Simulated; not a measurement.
# LuBi (Fm-3m): electron–phonon coupling and resistivity, part 2 of 3

The plan: relax LuBi (Fm-3m), check its phonons, and, if the lattice is stable, compute its Eliashberg function and ρ(T).

DFT PBEsol, scalar-relativistic, plane waves, PAW.

So far. Step 2 (Relaxation): The largest force is now zero by symmetry and the largest stress component 0.0044 GPa, small enough for phonons. Step 3 (Lattice stability: q 1×1×1, k 5×5×5): The optical modes at the zone centre lie at 117 cm⁻¹. The relaxed cell has a = 6.134 Å (conventional setting).

## Step 4: Electron–phonon run: q 1×1×1, k 5×5×5, scattering 8×8×8

The cheapest meshes give a first estimate and the cost of a run.

input.yaml reads:

```yaml
crystal:
  lattice:
    - [0.0, 3.0672106035, 3.0672106035]
    - [3.0672106035, 0.0, 3.0672106035]
    - [3.0672106035, 3.0672106035, 0.0]
  atoms:
    - { symbol: Lu, position: [0.5, 0.5, 0.5] }
    - { symbol: Bi, position: [0.0, 0.0, 0.0] }
kpoints:
  mp_grid: { grid: [5, 5, 5] }
hamiltonian:
  xc: pbesol
scf:
  occupations: { method: methfessel_paxton, width: 0.2 }
output:
  eigenvalues: true
phonons:
  method: dfpt
  qmesh: [1, 1, 1]
  temperatures: { t_max: 1000, t_step: 50 }
  qpath:
    path:
      - [[0.0, 0.0, 0.0], [0.5, 0.0, 0.5], [0.625, 0.25, 0.625]]
      - [[0.375, 0.375, 0.75], [0.0, 0.0, 0.0], [0.5, 0.5, 0.5], [0.5, 0.25, 0.75], [0.5, 0.0, 0.5]]
    npoints: 10
  electrical_resistivity:
    mesh: [8, 8, 8]
    temperatures: [20.0, 50.0, 80.0, 100.0, 150.0, 200.0, 273.0, 300.0, 400.0, 500.0, 600.0, 800.0]
  superconductivity: { mesh: [8, 8, 8], eliashberg_equations: false }
  electron_occupations: "off"
```

Command:

```console
> dft run input.yaml --threads 4 --pin off --max-ram 10240MiB --backend cpu --events-out ev --progress --plain --runs-dir out
```

Numbers of over 12 decimals in the logs are rounded to 6 here.

Log:

```text
[...]
Crystal: 2 atoms, lattice volume = 57.711 Å³
Basis set: ecut = 420 eV, 1139 PW (Γ), exchange–correlation on 60×60×60 points (8 copies of the dense FFT grid, shifted against one another)
Bands: 24, of which v1, the nominal top of the filled ones, is band 20 counted from 1 (19 counted from 0)
Symmetry: 48 space group operations
k-points: 18 of 125 (irreducible under 8 space group operations, time reversal used)
[...]
SCF iter   1: F=—  HF=-26854.978898 eV  |F-HF|=—  |Δ(HF+E_count)|=         —  Δρ=1.85e-3  dr2=1.92e-3  ethr=1.77e-3  ⟨swp⟩=5.1  Hψ=2025  notcnv=0
[...]
SCF iter  10: F=-26854.975581 eV  HF=-26854.975581 eV  |F-HF|=3.64e-12  |Δ(HF+E_count)|=  1.46e-11  S|Δr|=    0.00e0  Δρ=1.20e-8  dr2=6.80e-14  ethr=1.00e-12  ⟨swp⟩=7.2  Hψ=2481  notcnv=0
SCF 1 converged in 10 iterations: F = -26854.975581 eV  dr2 = 6.80e-14
[...]
k-points: 10 of 125
SCF iter   1: F=—  HF=-26854.978801 eV  |F-HF|=—  |Δ(HF+E_count)|=         —  Δρ=1.86e-3  dr2=1.94e-3  ethr=1.77e-3  ⟨swp⟩=5.0  Hψ=1121  notcnv=0
[...]
SCF iter   8: F=-26854.975581 eV  HF=-26854.975581 eV  |F-HF|=1.46e-11  |Δ(HF+E_count)|=  1.82e-10  S|Δr|=    0.00e0  Δρ=1.87e-7  dr2=9.18e-12  ethr=1.00e-12  ⟨swp⟩=4.3  Hψ=1200  notcnv=0
SCF 2 converged in 8 iterations: F = -26854.975581 eV  dr2 = 9.18e-12
NSCF: frozen V_eff on 29 k-points
SCF converged after 10 iterations
[...]
Free energy (F): -26854.975581 eV
[...]
Internal energy: -26854.973257 eV  (E = F + TS)
E sigma→0 (E₀):  -26854.975000 eV
Entropy (-TS):   -0.002324 eV (-1.162 meV/atom)
Fermi energy:    12.790458 eV
[...]
--- Band table (eV; the first three rows and the last of 18) ---
  k-point 0: bands = [... 16 lower, 7.6098, 14.0904, 14.0904, 14.0904, 14.2627, 14.2627, 14.2627, 15.1229]
  k-point 1: bands = [... 16 lower, 7.6101, 10.9294, 12.4514, 12.4514, 14.5468, 14.8076, 14.8076, 17.2419]
  k-point 2: bands = [... 16 lower, 7.6107, 8.4956, 11.3834, 11.3834, 15.2127, 15.7663, 15.7663, 17.0111]
  k-point 17: bands = [... 16 lower, 7.6131, 9.4436, 10.6565, 11.0352, 14.9457, 15.3216, 16.2792, 16.8125]
[...]
ASR residual: 2.815e-5 → 0.000e0 eV/Å²; symmetrization residual: 1.826e-6 eV/Å²
  ASR residual per site (eV/Å²): 2.81e-5 9.06e-6
  Γ frequencies (cm⁻¹): 0.00 0.00 0.00 117.10 117.10 117.10
--- Phonons (arbitrary-q DFPT): 1 irreducible q on the 1×1×1 mesh ---
[...]
interpolated dispersion: 62 rows × 6 modes
[...]
--- Electrical resistivity: potentials and phonons of a 1×1×1 supercell ---
  scattering by harmonic phonons alone, with no dipole-dipole term; scattering by other electrons, impurities, surfaces and spin disorder is left out, and so is spin–orbit coupling
  the resistivity is that of a variational response, whose dependence on the energy is improved iteratively
  at the Fermi level of each mesh (of a tensor a third of its trace):
           mesh   spin    states/(eV spin)  plasma energy (eV)         λ      λ_tr    ħω_log (meV)
          8×8×8                     0.1532              2.3112    0.1296    0.1380          10.536
          4×4×4                     0.1501              1.7483    0.1318    0.1337          10.237
  resistivity on the deck's mesh, µΩ·cm:
     T (K)       trace/3  mesh converged            xx            yy            zz    lowest order   relaxation time
     20.00     1.4193e-1              no     1.4193e-1     1.4193e-1     1.4193e-1       2.2635e-1         1.5843e-1
     50.00      2.8339e0              no      2.8339e0      2.8339e0      2.8339e0        3.2011e0          2.7870e0
     80.00      6.5954e0              no      6.5954e0      6.5954e0      6.5954e0        6.8510e0          6.4147e0
    100.00      8.9424e0              no      8.9424e0      8.9424e0      8.9424e0        9.1515e0          8.6856e0
    150.00      1.4440e1              no      1.4440e1      1.4440e1      1.4440e1        1.4614e1          1.4015e1
    200.00      1.9710e1              no      1.9710e1      1.9710e1      1.9710e1        1.9906e1          1.9126e1
    273.00      2.7232e1              no      2.7232e1      2.7232e1      2.7232e1        2.7519e1          2.6415e1
    300.00      2.9980e1              no      2.9980e1      2.9980e1      2.9980e1        3.0313e1          2.9076e1
    400.00      4.0023e1              no      4.0023e1      4.0023e1      4.0023e1        4.0584e1          3.8791e1
    500.00      4.9887e1              no      4.9887e1      4.9887e1      4.9887e1        5.0744e1          4.8314e1
    600.00      5.9598e1              no      5.9598e1      5.9598e1      5.9598e1        6.0797e1          5.7667e1
    800.00      7.8623e1              no      7.8623e1      7.8623e1      7.8623e1        8.0596e1          7.5888e1
  mean free path at 20 K (of a tensor a third of its trace): 5423 nm by what each carries, 4273 by the Fermi surface alone
  Hall coefficient in a weak field at 20 K (a third of the trace): 1.670e-9 m³/C (how far it moves between the two finest meshes is not known); by each state's relaxation time: 1.477e-9 m³/C; by a constant relaxation time: 9.695e-10 m³/C
[...]
the resistivity times a path that all electrons share, by the Fermi surface of the deck's mesh alone (a third of the trace): 6.065e-15 Ω·m²
  not converged in the mesh (λ; λ_tr; the resistivity at 20 K by 83.71 %; the resistivity at 50 K by 75.42 %; the resistivity at 80 K by 71.33 %; the resistivity at 100 K by 71.00 %; the resistivity at 150 K by 70.88 %; the resistivity at 200 K by 70.41 %; the resistivity at 273 K by 69.25 %; the resistivity at 300 K by 68.75 %; the resistivity at 400 K by 66.76 %; the resistivity at 500 K by 64.67 %; the resistivity [...]
  vibrations of 1 cell: unjudged by the run; compare a larger repeat
  the changes of the potential over all sites missed a rigid shift's by 0.00 % (the site terms' by 0.20 %)
  between the force constants' wavevectors the phonons are obtained by Fourier interpolation alone: phonons.electron_occupations is off
--- Superconductivity: potentials and phonons of a 1×1×1 supercell ---
  pairing by harmonic phonons, in the closed forms alone; spin fluctuations are left out, and so is spin–orbit coupling
           mesh         λ    ħω_log (meV)  μ* declared at (meV)
          8×8×8    0.1296          10.536               11.320
          4×4×4    0.1318          10.237               10.879
  λ by the species' shares of the modes' patterns: Lu 0.0716, Bi 0.0580
  transition temperature on the deck's mesh (K), isotropic and anisotropic, restricted to the Fermi surface (FSR) and over the full bandwidth (FBW), and the last with the density of states resolved in a narrower window:
        μ*   McMillan   Allen–Dynes      iso. FSR      iso. FBW    aniso. FSR    aniso. FBW  narrow window
      0.08      0.000         0.000             -             -             -             -              -
      0.10      0.000         0.000             -             -             -             -              -
      0.12          -             -             -             -             -             -              -
      0.13          -             -             -             -             -             -              -
      0.14          -             -             -             -             -             -              -
      0.16          -             -             -             -             -             -              -
      0.20          -             -             -             -             -             -              -
  not judged without the Eliashberg equations: between neighbouring meshes, the two finest first, λ moves by 1.69 %
  vibrations of 1 cell: unjudged by the run; compare a larger repeat
[...]
```

Elapsed: 12 s, on 4 threads of Intel Xeon Platinum 8375C at 2.90GHz (Ice Lake), shared host; peak memory 0.7 GiB; 39 s of CPU time.

This step gave:

| Property | Result |
| --- | --- |
| resistivity at 300 K | 29.98 μΩ cm |
| coupling constant λ | 0.1296 |
| density of states at the Fermi level | 0.1532 states/eV a spin and cell |
| log mean phonon energy ħω_log | 10.54 meV |
| transport coupling constant λ_tr | 0.138, 0.138, 0.138 (xx, yy, zz) |
| Drude plasma energy | 2.311, 2.311, 2.311 eV (xx, yy, zz) |
| resistivity times mean free path | 60.65, 60.65, 60.65 × 10⁻¹⁶ Ω m² (xx, yy, zz) |
| second-moment phonon energy ħω₂ | 11.32 meV |
| coupling λ by branch | 0.0117, 0.0117, 0.0117, 0.0315, 0.0315, 0.0315 (branches by rank of frequency) |

By its own test the run is not converged in the mesh. λ = 0.130 and 30.0 μΩ cm at 300 K. The run's own test puts 69 % between its two finest meshes on the component of the resistivity at 300 K that moves most, so it is not converged. The zone centre is the only q point.

## Step 5: Electron–phonon run: q 2×2×2, k 6×6×6, scattering 12×12×12

The next rung changes the q mesh, which sets the reach of the force constants and couplings; the k mesh of the density and its response; the scattering mesh, which samples the Fermi surface; the phonon self-energy between the q points, now taken in.

input.yaml, the sections that differ from step 4:

```yaml
kpoints:
  mp_grid: { grid: [6, 6, 6] }
phonons:
  method: dfpt
  qmesh: [2, 2, 2]
  temperatures: { t_max: 1000, t_step: 50 }
  qpath:
    path:
      - [[0.0, 0.0, 0.0], [0.5, 0.0, 0.5], [0.625, 0.25, 0.625]]
      - [[0.375, 0.375, 0.75], [0.0, 0.0, 0.0], [0.5, 0.5, 0.5], [0.5, 0.25, 0.75], [0.5, 0.0, 0.5]]
    npoints: 10
  electrical_resistivity:
    mesh: [12, 12, 12]
    temperatures: [20.0, 50.0, 80.0, 100.0, 150.0, 200.0, 273.0, 300.0, 400.0, 500.0, 600.0, 800.0]
  superconductivity: { mesh: [12, 12, 12] }
# crystal, hamiltonian, scf, output: as in step 4
```

Log:

```text
[...]
Crystal: 2 atoms, lattice volume = 57.711 Å³
Basis set: ecut = 420 eV, 1139 PW (Γ), exchange–correlation on 60×60×60 points (8 copies of the dense FFT grid, shifted against one another)
Bands: 24, of which v1, the nominal top of the filled ones, is band 20 counted from 1 (19 counted from 0)
Symmetry: 48 space group operations
k-points: 16 of 216
[...]
not converged in the mesh (λ): between neighbouring meshes, the two finest first, λ moves by 10.87 % and 16.34 % and the anisotropic transition temperature over the full bandwidth at μ* = 0.13 by nothing (neither mesh has one) and nothing (neither mesh has one); converged means that the two finest part by at most 2.00 % and 5.00 %
  vibrations of 8 cells: unjudged by the run; compare a larger repeat
[...]
[key lines of the parts left out:]
SCF converged after 11 iterations
Free energy (F): -26854.988577 eV
Fermi energy:    12.918418 eV
```

The job ended after 53 s (4 threads; peak memory 2 GiB; 3.2 min of CPU time).

This step gave:

```
zero point energy                                                              : 0.03204 eV/cell
share of imaginary modes in the plain interpolation between solved wavevectors : 0
highest frequency, solved or plainly interpolated                              : 127.8 cm⁻¹
Debye temperature (second moment)                                              : 169 K
resistivity at 300 K                                                           : 23 μΩ cm
coupling constant λ                                                            : 0.1206
density of states at the Fermi level                                           : 0.1457 states/eV a spin and cell
log mean phonon energy ħω_log                                                  : 9.802 meV
transport coupling constant λ_tr                                               : 0.1292, 0.1292, 0.1292 (xx, yy, zz)
Drude plasma energy                                                            : 2.574, 2.574, 2.574 eV (xx, yy, zz)
resistivity times mean free path                                               : 54.76, 54.76, 54.76 × 10⁻¹⁶ Ω m² (xx, yy, zz)
second-moment phonon energy ħω₂                                                : 12.07 meV
coupling λ by branch                                                           : 0.0142, 0.0151, 0.0168, 0.0307, 0.0248, 0.0191 (branches by rank of frequency)
```

The Eliashberg function α²F by phonon energy; read off at these points:

```csv
phonon energy (meV),α²F,α²F tr
0.50,0,0
1.00,1.0e-4,0
1.50,8.1e-4,3.1e-4
2.00,0.00235,0.00115
2.50,0.00385,0.00290
3.00,0.00433,0.00358
3.50,0.00577,0.00503
4.00,0.00848,0.00850
4.50,0.0138,0.0158
5.00,0.0523,0.0594
5.50,0.0303,0.0360
6.00,0.0228,0.0266
6.50,0.0192,0.0222
7.00,0.0163,0.0181
7.50,0.0143,0.0152
8.00,0.0130,0.0132
8.50,0.0117,0.0113
9.00,0.0109,0.00989
9.50,0.0102,0.00878
10.00,0.00933,0.00775
10.50,0.0091,0.00757
11.00,0.00985,0.00820
11.50,0.00373,0.00323
12.00,6.6e-4,8.1e-4
12.50,0.0113,0.0104
13.00,0.0243,0.0191
13.50,0.0533,0.0450
14.00,0.155,0.149
14.50,0.429,0.487
14.77,0.472,0.547
15.00,0.366,0.450
15.50,0.0553,0.0755
```

By its own test the run is not converged in the mesh. λ = 0.121 and 23 μΩ cm at 300 K, against 0.130 and 30.0 in the run with q 1×1×1, k 5×5×5, scattering 8×8×8 (-6.9 % and -23.3 %). The run's own test puts 62 % between its two finest meshes on the component of the resistivity at 300 K that moves most, more than that change. By the run's own test λ moves by 11 % between its two finest scattering meshes.

## Step 6: Coupling and resistivity: q 3×3×3, k 9×9×9, scattering 12×12×12

The next rung changes the q mesh, which sets the reach of the force constants and couplings; the k mesh of the density and its response.

Edit input.yaml of step 5 so:

```diff
@@ -9,3 +9,3 @@
 kpoints:
-  mp_grid: { grid: [6, 6, 6] }
+  mp_grid: { grid: [9, 9, 9] }
 hamiltonian:
@@ -18,3 +18,3 @@
   method: dfpt
-  qmesh: [2, 2, 2]
+  qmesh: [3, 3, 3]
   temperatures: { t_max: 1000, t_step: 50 }
```

Log:

```text
[...]
Crystal: 2 atoms, lattice volume = 57.711 Å³
Basis set: ecut = 420 eV, 1139 PW (Γ), exchange–correlation on 60×60×60 points (8 copies of the dense FFT grid, shifted against one another)
Bands: 24, of which v1, the nominal top of the filled ones, is band 20 counted from 1 (19 counted from 0)
Symmetry: 48 space group operations
k-points: 35 of 729
[...]
0.14          -             -    none_found    none_found    none_found    none_found     none_found
      0.16          -             -    none_found    none_found    none_found    none_found     none_found
      0.20          -             -    none_found    none_found    none_found    none_found     none_found
  none_found: no transition down to 0.1 K
[...]
vibrations of 27 cells: unjudged by the run; compare a larger repeat
[...]
[key lines of the parts left out:]
SCF converged after 10 iterations
Free energy (F): -26855.001590 eV
Fermi energy:    13.180069 eV
```

It took 3.7 min on 4 threads; peak memory 4.5 GiB.

Numbers from this step:

| Quantity | Value |
| --- | --- |
| zero point energy | 0.03258 eV/cell |
| highest frequency, solved or plainly interpolated | 127.7 cm⁻¹ |
| Debye temperature (second moment) | 173 K |
| resistivity at 300 K | 22.76 μΩ cm |
| coupling constant λ | 0.1178 |
| density of states at the Fermi level | 0.145 states/eV a spin and cell |
| log mean phonon energy ħω_log | 10.24 meV |
| transport coupling constant λ_tr | 0.1273, 0.1273, 0.1273 (xx, yy, zz) |
| Drude plasma energy | 2.567, 2.567, 2.567 eV (xx, yy, zz) |
| resistivity times mean free path | 55.05, 55.05, 55.05 × 10⁻¹⁶ Ω m² (xx, yy, zz) |
| second-moment phonon energy ħω₂ | 12.28 meV |
| coupling λ by branch | 0.0133, 0.0132, 0.0161, 0.0295, 0.0236, 0.0221 (branches by rank of frequency) |

Phonon-limited, linearised Boltzmann equation on a 12x12x12 mesh. Table of resistivity, along x by temperature:

```csv
temperature (K),"resistivity, along x (μΩ cm)"
20,0.188
50,1.94
80,4.64
100,6.43
150,10.7
200,14.8
273,20.6
300,22.8
400,30.6
500,38.4
600,46.1
800,61.4
```

By its own test the run is not converged in the mesh. λ = 0.118 and 22.8 μΩ cm at 300 K, against 0.121 and 23 in the run with q 2×2×2, k 6×6×6, scattering 12×12×12 (-2.3 % and -1.0 %). The run's own test puts 63 % between its two finest meshes on the component of the resistivity at 300 K that moves most, more than that change; on the next coarser mesh the mean ρ changes by -0.6 % between the two runs, against -1.0 % on the finest. By the run's own test λ moves by 11 % between its two finest scattering meshes.

[end of part 2 of 3]

[Logs are printed without paths, hosts, clocks, repeated set-up lines and the standing remarks that a program may print on its own settings, such as how far it seeks lower states.]

[Hosts, paths, dates, database ids (printed as entryN), source tags and the programs' standing remarks are cut or masked in the printed files.]
